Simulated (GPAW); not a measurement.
# 1T-HfS2 monolayer in an electric field, part 2 of 3

Aim: the dipole that a field along the normal induces in 1T-HfS2 monolayer.

GPAW 26.7.0; GPAW, PAW setups; layer in a repeated cell with vacuum, relaxation of atoms and in-plane cell (the session's first sound run).

So far, upper work function (eV): step 3 (plane waves, PBE) 5.79.

### Step 4. Field on

Level of this step: GPAW, PAW setups; slab in vacuum (GPAW).

A uniform field along the normal polarises the slab; the atoms stay fixed, so this is the electronic response alone.

run.py

```python
import json
import numpy as np
from ase import Atoms
from gpaw import GPAW, PW
from gpaw.external import ConstantElectricField

slab = Atoms(
    ['S', 'Hf', 'S'],
    positions=[
        [1.82652, 1.05454, 9.00000],
        [-0.00000, 0.00000, 10.44824],
        [0.00000, 2.10908, 11.89649]],
    cell=[[3.65304, 0.0, 0.0], [-1.82652, 3.16362, 0.0], [0.0, 0.0, 20.8965]],
    pbc=[True, True, False])

slab.calc = GPAW(mode=PW(400), xc='PBE', kpts={'size': (9, 9, 1), 'gamma': True},
                 occupations={'name': 'fermi-dirac', 'width': 0.05}, nbands='160%',
                 convergence={'density': 1e-05}, maxiter=200,
                 poissonsolver={'dipolelayer': 'xy'},
                 external=ConstantElectricField(-0.2, [0, 0, 1]),
                 symmetry={'tolerance': 1e-3}, txt='slab.txt')
result = {}
energy = slab.get_potential_energy()
fermi = slab.calc.get_fermi_level()
v = slab.calc.get_electrostatic_potential().mean((0, 1)) - fermi
n = slab.calc.get_pseudo_density().mean((0, 1))
L = slab.cell[2, 2]
z = np.arange(len(v)) * L / len(v)
low, high = slab.positions[:, 2].min(), slab.positions[:, 2].max()
below, above = np.interp([low - 6.8, high + 6.8], z, v)
slopes = [np.interp(x, z, np.gradient(v, z)) for x in (low - 6.8, high + 6.8)]
eps = np.array([[slab.calc.get_eigenvalues(k, s) for k in range(len(slab.calc.get_ibz_k_points()))]
                for s in range(slab.calc.get_number_of_spins())]) - fermi
top, bottom = eps[eps < 0].max(), eps[eps > 0].min()
dipole = slab.get_dipole_moment()[2]
print(f'energy {energy:.4f} eV, Fermi level {fermi:.4f} eV, dipole {dipole:.5f} e A')
print(f'potential 6.8 A off the faces, from the Fermi level: lower {below:.4f} eV, upper {above:.4f} eV')
print(f'slope of the potential there: lower {slopes[0]:.5f}, upper {slopes[1]:.5f} eV/A')
print(f'nearest levels on the mesh: {top:.4f} and {bottom:.4f} eV')
print('magnetic moment', round(slab.get_magnetic_moment(), 3))
result.update(energy=energy, fermi=fermi, dipole=dipole, below=below, above=above, slopes=slopes, edges=[top, bottom],
              z=z.tolist(), v=v.tolist(), n=n.tolist(), positions=slab.positions.tolist(),
              forces=slab.get_forces(apply_constraint=False).tolist(), moments=slab.get_magnetic_moments().tolist())
json.dump(result, open('result.json', 'w'))
```

Started as:

```bash
OMP_NUM_THREADS=1 OPENBLAS_NUM_THREADS=1 python run.py
```

What it wrote:

```text
energy -20.4250 eV, Fermi level -2.5665 eV, dipole -0.05982 e A
potential 6.8 A off the faces, from the Fermi level: lower 5.3183 eV, upper 6.2549 eV
slope of the potential there: lower 0.00002, upper -0.00002 eV/A
nearest levels on the mesh: -0.6401 and 0.6970 eV
magnetic moment 0.0
```

Wall time 84 s (1 thread of Arm Neoverse V2, shared host); peak memory 0.28 GiB.

Numbers from this step:

| Property | Result |
| --- | --- |
| dipole along the normal | -0.05982 e·Å |
| potential below the slab, the applied field's own ramp left out | 5.318 eV from the Fermi level |
| potential above the slab, the applied field's own ramp left out | 6.255 eV from the Fermi level |

The electrostatic potential energy of an electron (without an applied field's), less the Fermi level, planar mean by z:

```
z (Å)  electrostatic potential energy of an electron (without an applied field's), less the Fermi level, planar mean (eV)
  0.0                                                                                                                5.79
  0.5                                                                                                                5.32
  1.0                                                                                                                5.32
  1.5                                                                                                                5.32
  2.0                                                                                                                5.32
  2.5                                                                                                                5.32
  3.0                                                                                                                5.32
  3.5                                                                                                                5.32
  4.0                                                                                                                5.32
  4.5                                                                                                                5.32
  5.0                                                                                                                5.32
  5.5                                                                                                                5.32
  6.0                                                                                                                5.32
  6.5                                                                                                                5.31
  7.0                                                                                                                5.25
  7.5                                                                                                                4.99
  8.0                                                                                                                3.68
  8.5                                                                                                               -2.33
  9.0                                                                                                               -13.7
  9.5                                                                                                               -6.95
 10.0                                                                                                               -10.8
 10.5                                                                                                               -17.0
 11.0                                                                                                               -8.67
 11.5                                                                                                               -7.81
 12.0                                                                                                               -11.9
 12.5                                                                                                               0.390
 13.0                                                                                                                4.99
 13.5                                                                                                                5.99
 14.0                                                                                                                6.20
 14.5                                                                                                                6.24
 15.0                                                                                                                6.25
 15.5                                                                                                                6.25
 16.0                                                                                                                6.25
 16.5                                                                                                                6.25
 17.0                                                                                                                6.25
 17.5                                                                                                                6.25
 18.0                                                                                                                6.25
 18.5                                                                                                                6.25
 19.0                                                                                                                6.25
 19.5                                                                                                                6.25
 20.0                                                                                                                6.25
 20.5                                                                                                                6.23
```

Force by atom:

```
atom  x (eV/Å)  y (eV/Å)  z (eV/Å)    size
  S1    0.0000    0.0000    0.0473  0.0473
 Hf2    0.0000    0.0000   -0.0838  0.0838
  S3    0.0000    0.0000    0.0365  0.0365
```

The dipole is now -0.0598 e Å, against -2.2e-4 in the run without a field.

### Step 5. Field on

Edit run.py of step 4 so:

```diff
@@ -19,3 +19,3 @@
                  poissonsolver={'dipolelayer': 'xy'},
-                 external=ConstantElectricField(-0.2, [0, 0, 1]),
+                 external=ConstantElectricField(-0.1, [0, 0, 1]),
                  symmetry={'tolerance': 1e-3}, txt='slab.txt')
```

What it wrote:

```text
energy -20.4205 eV, Fermi level -2.5654 eV, dipole -0.02991 e A
potential 6.8 A off the faces, from the Fermi level: lower 5.5510 eV, upper 6.0192 eV
slope of the potential there: lower 0.00002, upper -0.00002 eV/A
nearest levels on the mesh: -0.6401 and 0.6970 eV
magnetic moment 0.0
```

Elapsed: 83 s, on 1 thread; peak memory 0.28 GiB.

Numbers from this step:

- dipole along the normal: -0.02991 e·Å
- potential below the slab, the applied field's own ramp left out: 5.551 eV from the Fermi level
- potential above the slab, the applied field's own ramp left out: 6.019 eV from the Fermi level

The electrostatic potential energy of an electron (without an applied field's), less the Fermi level, planar mean by z:

```
z (Å)  electrostatic potential energy of an electron (without an applied field's), less the Fermi level, planar mean (eV)
  0.0                                                                                                                5.79
  0.5                                                                                                                5.55
  1.0                                                                                                                5.55
  1.5                                                                                                                5.55
  2.0                                                                                                                5.55
  2.5                                                                                                                5.55
  3.0                                                                                                                5.55
  3.5                                                                                                                5.55
  4.0                                                                                                                5.55
  4.5                                                                                                                5.55
  5.0                                                                                                                5.55
  5.5                                                                                                                5.55
  6.0                                                                                                                5.55
  6.5                                                                                                                5.54
  7.0                                                                                                                5.48
  7.5                                                                                                                5.21
  8.0                                                                                                                3.88
  8.5                                                                                                               -2.15
  9.0                                                                                                               -13.6
  9.5                                                                                                               -6.86
 10.0                                                                                                               -10.7
 10.5                                                                                                               -17.1
 11.0                                                                                                               -8.72
 11.5                                                                                                               -7.91
 12.0                                                                                                               -12.1
 12.5                                                                                                               0.204
 13.0                                                                                                                4.78
 13.5                                                                                                                5.76
 14.0                                                                                                                5.97
 14.5                                                                                                                6.01
 15.0                                                                                                                6.02
 15.5                                                                                                                6.02
 16.0                                                                                                                6.02
 16.5                                                                                                                6.02
 17.0                                                                                                                6.02
 17.5                                                                                                                6.02
 18.0                                                                                                                6.02
 18.5                                                                                                                6.02
 19.0                                                                                                                6.02
 19.5                                                                                                                6.02
 20.0                                                                                                                6.02
 20.5                                                                                                                6.01
```

The dipole is now -0.0299 e Å, against -2.2e-4 in the run without a field.

### Step 6. Field on

Edit run.py of step 5 so:

```diff
@@ -19,3 +19,3 @@
                  poissonsolver={'dipolelayer': 'xy'},
-                 external=ConstantElectricField(-0.1, [0, 0, 1]),
+                 external=ConstantElectricField(-0.05, [0, 0, 1]),
                  symmetry={'tolerance': 1e-3}, txt='slab.txt')
```

What it wrote:

```text
energy -20.4194 eV, Fermi level -2.5652 eV, dipole -0.01495 e A
potential 6.8 A off the faces, from the Fermi level: lower 5.6677 eV, upper 5.9018 eV
slope of the potential there: lower 0.00002, upper -0.00002 eV/A
nearest levels on the mesh: -0.6401 and 0.6970 eV
magnetic moment 0.0
```

Wall time 78 s (1 thread); peak memory 0.28 GiB.

Electrostatic potential energy of an electron (without an applied field's), less the Fermi level, planar mean against z:

```
z (Å)  electrostatic potential energy of an electron (without an applied field's), less the Fermi level, planar mean (eV)
    0                                                                                                                5.78
    1                                                                                                                5.67
    2                                                                                                                5.67
    3                                                                                                                5.67
    4                                                                                                                5.67
    5                                                                                                                5.67
    6                                                                                                                5.66
    7                                                                                                                5.60
    8                                                                                                                3.99
    9                                                                                                               -13.5
   10                                                                                                               -10.7
   11                                                                                                               -8.74
   12                                                                                                               -12.2
   13                                                                                                                4.67
   14                                                                                                                5.85
   15                                                                                                                5.90
   16                                                                                                                5.90
   17                                                                                                                5.90
   18                                                                                                                5.90
   19                                                                                                                5.90
   20                                                                                                                5.90
```

[end of part 2 of 3]

[Logs are printed without paths, hosts, clocks, repeated set-up lines and the standing remarks that a program may print on its own settings, such as how far it seeks lower states.]

[Hosts, paths, dates, database ids (printed as entryN), source tags and the programs' standing remarks are cut or masked in the printed files.]
